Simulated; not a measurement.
# How strongly the parts of twisted fluorographene monolayer on bilayer, 38.21° (84 atoms) bind

Aim: the interaction energy between the two parts of twisted fluorographene monolayer on bilayer, 38.21° (84 atoms) and its distance dependence.

Calculated with an electronic-structure code; Kohn-Sham DFT, PBE+D3(BJ), PAW (set soft_2), plane waves.

## Step 1: Set-up

The cell holds 84 atoms: 42 C and 42 F. Its edges and angles: a = 6.879 Å, b = 6.879 Å, c = 31.440 Å, α = 90.0°, β = 90.0°, γ = 120.0°. It derives from CF (fluorographene). Fluorographene (a = 2.6 Å) under fluorographene (a = 2.6 Å), monolayer on bilayer, commensurate cell of 7 unit cells a layer, twist 38.21 deg; facing planes 2.85, 2.87 Å apart; 16 Å of vacuum; layers as built, displaced by a Gaussian of 0.01 Å. Regions: layer 1, 28 atoms (14 C and 14 F); layer 2, 28 atoms (14 C and 14 F); layer 3, 28 atoms (14 C and 14 F). Vacuum lies along c.

Limits known from the start: The cell is under 6 Å thick along two periodic directions, so every atom has periodic images of itself close by, which move with it and show among its neighbours and in g(r).

## Step 2: Single point at the start

The forces at the start show how far the geometry lies from a minimum of this functional.

File input.yaml:

```yaml
crystal:
  lattice:
    - [6.879, 0.0, 0.0]
    - [-3.4395, 5.95739, 0.0]
    - [0.0, 0.0, 31.44]
  atoms:
    - { symbol: C, position: [0.19212, 0.23823, 0.31377] }
    - { symbol: C, position: [0.23548, 0.04332, 0.29796] }
    - { symbol: F, position: [0.19169, 0.23697, 0.35747] }
    - { symbol: F, position: [0.23814, 0.04544, 0.25493] }
    - { symbol: C, position: [0.33236, 0.66585, 0.31464] }
    - { symbol: C, position: [0.37879, 0.47617, 0.29793] }
    - { symbol: F, position: [0.33205, 0.66676, 0.35743] }
    - { symbol: F, position: [0.38129, 0.4766, 0.25508] }
    - { symbol: C, position: [0.47496, 0.0939, 0.31377] }
    - { symbol: C, position: [0.52276, 0.90297, 0.29855] }
    - { symbol: F, position: [0.47632, 0.09437, 0.35698] }
    - { symbol: F, position: [0.52076, 0.90321, 0.25422] }
    - { symbol: C, position: [0.6194, 0.52442, 0.31343] }
    - { symbol: C, position: [0.66494, 0.33323, 0.2985] }
    - { symbol: F, position: [0.62106, 0.52626, 0.35757] }
    - { symbol: F, position: [0.66548, 0.33506, 0.25446] }
    - { symbol: C, position: [0.76167, 0.9517, 0.31383] }
    - { symbol: C, position: [0.80651, 0.76041, 0.29824] }
    - { symbol: F, position: [0.76133, 0.95052, 0.35775] }
    - { symbol: F, position: [0.80839, 0.76227, 0.25437] }
    - { symbol: C, position: [0.90181, 0.37922, 0.31351] }
    - { symbol: C, position: [0.95076, 0.19114, 0.2985] }
    - { symbol: F, position: [0.90636, 0.3841, 0.35786] }
    - { symbol: F, position: [0.95235, 0.19089, 0.25507] }
    - { symbol: C, position: [0.04703, 0.81003, 0.31343] }
    - { symbol: C, position: [0.09674, 0.61821, 0.29839] }
    - { symbol: F, position: [0.04844, 0.8093, 0.358] }
    - { symbol: F, position: [0.09444, 0.61843, 0.25462] }
    - { symbol: C, position: [0.38165, 0.47786, 0.50706] }
    - { symbol: C, position: [0.42718, 0.28579, 0.49157] }
    - { symbol: F, position: [0.38324, 0.47849, 0.55088] }
    - { symbol: F, position: [0.42911, 0.28474, 0.44822] }
    - { symbol: C, position: [0.52417, 0.90655, 0.50728] }
    - { symbol: C, position: [0.57134, 0.71603, 0.49139] }
    - { symbol: F, position: [0.52206, 0.90277, 0.55142] }
    - { symbol: F, position: [0.57235, 0.71336, 0.44802] }
    - { symbol: C, position: [0.66915, 0.33305, 0.50668] }
    - { symbol: C, position: [0.71474, 0.14191, 0.49264] }
    - { symbol: F, position: [0.66708, 0.33354, 0.55138] }
    - { symbol: F, position: [0.71298, 0.13925, 0.44861] }
    - { symbol: C, position: [0.81188, 0.76555, 0.50769] }
    - { symbol: C, position: [0.85579, 0.57178, 0.49235] }
    - { symbol: F, position: [0.80987, 0.76228, 0.55144] }
    - { symbol: F, position: [0.85759, 0.57071, 0.44802] }
    - { symbol: C, position: [0.9519, 0.18927, 0.50752] }
    - { symbol: C, position: [0.99829, 0.99766, 0.49214] }
    - { symbol: F, position: [0.94836, 0.19145, 0.5513] }
    - { symbol: F, position: [0.00205, 0.00167, 0.44776] }
    - { symbol: C, position: [0.0945, 0.619, 0.507] }
    - { symbol: C, position: [0.14709, 0.43172, 0.49211] }
    - { symbol: F, position: [0.09473, 0.61751, 0.55106] }
    - { symbol: F, position: [0.14301, 0.42561, 0.44866] }
    - { symbol: C, position: [0.23885, 0.04791, 0.50776] }
    - { symbol: C, position: [0.28895, 0.85991, 0.49213] }
    - { symbol: F, position: [0.23742, 0.04745, 0.55171] }
    - { symbol: F, position: [0.28464, 0.85747, 0.44788] }
    - { symbol: C, position: [0.61776, 0.09702, 0.70196] }
    - { symbol: C, position: [0.66541, 0.33496, 0.68526] }
    - { symbol: F, position: [0.62115, 0.0951, 0.74506] }
    - { symbol: F, position: [0.66714, 0.33403, 0.64216] }
    - { symbol: C, position: [0.4757, 0.38254, 0.70221] }
    - { symbol: C, position: [0.52319, 0.61798, 0.68686] }
    - { symbol: F, position: [0.47408, 0.38128, 0.74542] }
    - { symbol: F, position: [0.52079, 0.618, 0.64211] }
    - { symbol: C, position: [0.1921, 0.95447, 0.70194] }
    - { symbol: C, position: [0.23459, 0.18927, 0.68606] }
    - { symbol: F, position: [0.19002, 0.95026, 0.74583] }
    - { symbol: F, position: [0.2366, 0.19069, 0.64233] }
    - { symbol: C, position: [0.33454, 0.66741, 0.7017] }
    - { symbol: C, position: [0.38137, 0.9062, 0.6861] }
    - { symbol: F, position: [0.33097, 0.66778, 0.74555] }
    - { symbol: F, position: [0.37999, 0.90334, 0.64218] }
    - { symbol: C, position: [0.04752, 0.24033, 0.70166] }
    - { symbol: C, position: [0.09418, 0.47245, 0.68678] }
    - { symbol: F, position: [0.04796, 0.23852, 0.74544] }
    - { symbol: F, position: [0.09656, 0.47318, 0.64235] }
    - { symbol: C, position: [0.75816, 0.80991, 0.702] }
    - { symbol: C, position: [0.80871, 0.0489, 0.68613] }
    - { symbol: F, position: [0.76014, 0.80642, 0.74563] }
    - { symbol: F, position: [0.81027, 0.0482, 0.64272] }
    - { symbol: C, position: [0.90037, 0.52137, 0.70146] }
    - { symbol: C, position: [0.95111, 0.76058, 0.68622] }
    - { symbol: F, position: [0.90373, 0.52617, 0.74594] }
    - { symbol: F, position: [0.94925, 0.76041, 0.64255] }
kpoints:
  mp_grid: { grid: [3, 3, 1] }
hamiltonian:
  xc: pbe
  dispersion: d3bj
scf:
  occupations: { method: fermi_dirac, width: 0.025 }
output:
  forces: true
```

Command:

```console
$ dft run input.yaml --threads 4 --pin off --max-ram 15872MiB --backend cpu --events-out ev --progress --plain --runs-dir out
```

Numbers of over 12 decimals in the logs are rounded to 6 here.

Output:

```text
[...]
Pseudopotentials: kind: paw
Pseudopotential: C, paw, valence charge 4, recommended cutoff 420 eV (normal), C.paw
Pseudopotential: F, paw, valence charge 7, recommended cutoff 420 eV (normal), F.paw
[... 5 lines on functional and potentials left out ...]
Crystal: 84 atoms, lattice volume = 1288.439 Å³
Basis set: ecut = 420 eV, 25245 PW (Γ), exchange–correlation on 96×96×432 points (8 copies of the dense FFT grid, shifted against one another)
Bands: 315, of which v1, the nominal top of the filled ones, is band 231 counted from 1 (230 counted from 0)
Symmetry: 1 space group operations
Space group: P1 (ITA 1), of the structure as read, at distance tolerance 1.1e-4 Å
k-points: 5 of 9 (time reversal used)
[... 5 lines on functional and potentials left out ...]
Initial density: superposition of atomic densities (neutral atoms: chi_scale 0, normalization atom), corrected by the library's trained network
Initial wavefunctions: pseudopotential atomic-orbital guess
[...]
SCF iter   1: F=—  HF=-44449.099963 eV  |F-HF|=—  |Δ(HF+E_count)|=         —  Δρ=7.18e-3  dr2=2.72e-1  ethr=1.77e-3  ⟨swp⟩=8.2  Hψ=6634  notcnv=0  defer=346
preconditioner: auto → Resta (q_TF=auto, 2.300 Å⁻¹)  ε∞=2.5  [insulator: Δε(μ)=2.948 eV  Ē_g=18.209 eV  σ=0.025 eV  W_gap=1.00  n_scr=280 (ndim 8)  ℏωp=22.2 eV  f_vac=0.474  D(μ)=0.00/eV (n_scr^D=0)  ε∞_Penn≈2.5  vacuum switching on, ρ_ref=2.4e-2 e/Å³]
SCF iter   2: F=—  HF=-44449.064381 eV  |F-HF|=—  |Δ(HF+E_count)|=   3.56e-2  Δρ=3.16e-3  dr2=6.68e-2  ethr=5.90e-5  ⟨swp⟩=2.2  Hψ=2753  notcnv=0  defer=380
SCF iter   3: F=—  HF=-44449.063114 eV  |F-HF|=—  |Δ(HF+E_count)|=   1.27e-3  Δρ=1.26e-3  dr2=1.69e-2  ethr=1.45e-5  ⟨swp⟩=2.0  Hψ=2355  notcnv=0  defer=140
automatic band count: iteration 3 solves 267 bands in place of 315: the levels show a gap, and the empty bands left out lie too high to hold charge; the band table lists the bands solved (type scf.n_extra_bands for more)
SCF iter   4: F=—  HF=-44449.060165 eV  |F-HF|=—  |Δ(HF+E_count)|=   2.95e-3  Δρ=2.90e-4  dr2=6.86e-4  ethr=3.66e-6  ⟨swp⟩=2.0  Hψ=2367  notcnv=0  defer=140
SCF iter   5: F=—  HF=-44449.060445 eV  |F-HF|=—  |Δ(HF+E_count)|=   2.80e-4  Δρ=1.92e-4  dr2=3.39e-4  ethr=1.49e-7  ⟨swp⟩=2.8  Hψ=2374  notcnv=0  defer=140
SCF iter   6: F=—  HF=-44449.060360 eV  |F-HF|=—  |Δ(HF+E_count)|=   8.44e-5  Δρ=3.17e-5  dr2=1.23e-5  ethr=7.34e-8  ⟨swp⟩=2.0  Hψ=2323  notcnv=0  defer=140
SCF iter   7: F=—  HF=-44449.059823 eV  |F-HF|=—  |Δ(HF+E_count)|=   5.38e-4  Δρ=1.05e-5  dr2=6.90e-7  ethr=2.67e-9  ⟨swp⟩=2.6  Hψ=2521  notcnv=0  defer=140
SCF iter   8: F=—  HF=-44449.059825 eV  |F-HF|=—  |Δ(HF+E_count)|=   2.30e-6  Δρ=5.30e-6  dr2=2.15e-7  ethr=2.16e-11  ⟨swp⟩=5.0  Hψ=5574  notcnv=0
SCF iter   9: F=-44449.059825 eV  HF=-44449.059825 eV  |F-HF|=4.93e-9  |Δ(HF+E_count)|=   2.86e-8  Δρ=1.19e-6  dr2=1.61e-8  ethr=2.16e-11  ⟨swp⟩=4.0  Hψ=4593  notcnv=0
SCF 1 converged in 9 iterations: F = -44449.059825 eV  dr2 = 1.61e-8
[...]
SCF converged after 9 iterations
Free energy (F): -44449.059825 eV
Harris-Foulkes:  -44449.059825 eV  (|F-HF|=4.93e-9)
Internal energy: -44449.059825 eV  (E = F + TS)
E sigma→0 (E₀):  -44449.059825 eV
Fermi energy:    0.738149 eV
--- Per-component energies (eV) ---
[...]
Σ components = -44449.059825   (vs F -44449.059825, Δ=0.00e0)
--- Forces (eV/Å), atoms counted from 1 ---
  atom   1  C     -0.59148052    -0.26857718     0.23368025
  atom   2  C      0.05042526     0.82198720     0.46623231
  atom   3  F      0.05780148     0.09238153    -0.09439220
  atom   4  F     -0.08237540    -0.02954997    -0.67494100
[...]
atom  84  F      0.09959759     0.04540780     0.06010936
  max |Σ_I F_I| component: 3.87e-4 eV/Å
```

Wall time 89 s (4 threads of Arm Neoverse V1, shared host); peak memory 6.6 GiB.

The r.m.s. force at the start is 0.42 eV/Å.

## Step 3: Relaxation

With the cell held, the atoms are moved downhill towards a nearby minimum.

File input.yaml:

```yaml
crystal:
  lattice:
    - [6.879, 0.0, 0.0]
    - [-3.4395, 5.95739, 0.0]
    - [0.0, 0.0, 31.44]
  atoms:
    [... the 84 atom lines of step 2 ...]
kpoints:
  mp_grid: { grid: [3, 3, 1] }
hamiltonian:
  xc: pbe
  dispersion: d3bj
scf:
  occupations: { method: fermi_dirac, width: 0.025 }
output:
  forces: true
relax:
  f_tol: 0.05
  max_steps: 120
```

Output:

```text
[...]
Crystal: 84 atoms, lattice volume = 1288.439 Å³
Basis set: ecut = 420 eV, 25245 PW (Γ), exchange–correlation on 96×96×432 points (8 copies of the dense FFT grid, shifted against one another)
Bands: 315, of which v1, the nominal top of the filled ones, is band 231 counted from 1 (230 counted from 0)
Symmetry: 1 space group operations
[...]
k-points: 5 of 9 (time reversal used)
[...]
SCF iter   1: F=—  HF=-44449.099963 eV  |F-HF|=—  |Δ(HF+E_count)|=         —  Δρ=7.18e-3  dr2=2.72e-1  ethr=1.77e-3  ⟨swp⟩=8.2  Hψ=6634  notcnv=0  defer=346
[...]
SCF iter   6: F=-44449.059819 eV  HF=-44449.059812 eV  |F-HF|=6.82e-6  |Δ(HF+E_count)|=   8.87e-5  Δρ=3.27e-5  dr2=1.16e-5  ethr=1.35e-8  ⟨swp⟩=3.0  Hψ=5786  notcnv=0
SCF 1 converged in 6 iterations: F = -44449.059819 eV  dr2 = 1.16e-5
[...]
relax step   1: F+E_penalty+E_count = -44449.05981900 eV  Δ(F+E_penalty+E_count) = +0.000e0 eV  max|allowed force component| = 1.472e0 eV/Å  Δτ_max = 0.0000 Å  (6 SCF iters, dr2 threshold 6.25e-5 eV, accepted)
[...]
relax step   2: F+E_penalty+E_count = -44449.38162669 eV  Δ(F+E_penalty+E_count) = -3.218e-1 eV  max|allowed force component| = 7.343e-1 eV/Å  Δτ_max = 0.0572 Å  (6 SCF iters, dr2 threshold 1.00e-4 eV, accepted)
[...]
relax step   3: F+E_penalty+E_count = -44449.49173113 eV  Δ(F+E_penalty+E_count) = -1.101e-1 eV  max|allowed force component| = 3.031e-2 eV/Å  Δτ_max = 0.0472 Å  (6 SCF iters, dr2 threshold 3.37e-5 eV, accepted)
[...]
relax step   4: F+E_penalty+E_count = -44449.49173350 eV  Δ(F+E_penalty+E_count) = -2.374e-6 eV  max|allowed force component| = 3.048e-2 eV/Å  Δτ_max = 0.0000 Å  (4 SCF iters, accepted)
SCF converged after 4 iterations
Free energy (F): -44449.491734 eV
[...]
Internal energy: -44449.491734 eV  (E = F + TS)
E sigma→0 (E₀):  -44449.491734 eV
Fermi energy:    0.787133 eV
[...]
--- Forces (eV/Å), atoms counted from 1 ---
  atom   1  C     -0.00107583    -0.00067391    -0.01212257
  atom   2  C      0.01184819     0.00737038     0.00987237
  atom   3  F     -0.00399443    -0.00489585     0.00437111
  atom   4  F     -0.00080075    -0.00488286     0.00210395
  atom   5  C     -0.00686894    -0.00391432     0.00047886
  atom   6  C      0.00198552    -0.00192749     0.01191129
  atom   7  F     -0.00240305    -0.00111793    -0.00246882
  atom   8  F      0.00066356     0.00002776     0.00285837
  atom   9  C     -0.00784049     0.00180139    -0.00588658
  atom  10  C      0.01257312     0.00098092     0.00426798
  atom  11  F      0.00234925    -0.00405780     0.00515599
  atom  12  F     -0.00496787    -0.00144544     0.00546389
  atom  13  C      0.00379964     0.00081640     0.00119521
  atom  14  C      0.00508400    -0.00523883    -0.00306633
[...]
atom  83  F      0.00028070    -0.00256230    -0.00269701
  atom  84  F      0.00032313     0.00146068    -0.00054600
  max |Σ_I F_I| component: 3.10e-4 eV/Å
--- Relaxed structure (4 steps of the walk, 4 accepted, 0 SCFs on fresh bases) ---
  F+E_penalty+E_count = -44449.49173350 eV   max|allowed force component| = 3.048e-2 eV/Å
  atoms:
    - { symbol: C, position: [0.189800, 0.237615, 0.315951] }
    - { symbol: C, position: [0.237348, 0.047099, 0.300273] }
    - { symbol: F, position: [0.190048, 0.237817, 0.359559] }
    - { symbol: F, position: [0.237546, 0.047347, 0.256655] }
[...]
- { symbol: F, position: [0.951411, 0.761632, 0.640831] }
```

The job ended after 4.3 min (4 threads; peak memory 6.7 GiB; 17 min of CPU time).

The relaxation converged after 4 steps, 0.432 eV below its start, with a largest force component of 0.030 eV/Å.

(Continued in part 2 of 3.)

[Logs are printed without paths, hosts, clocks, repeated set-up lines and the standing remarks that a program may print on its own settings, such as how far it seeks lower states.]

[Hosts, paths, dates, database ids (printed as entryN), source tags and the programs' standing remarks are cut or masked in the printed files.]
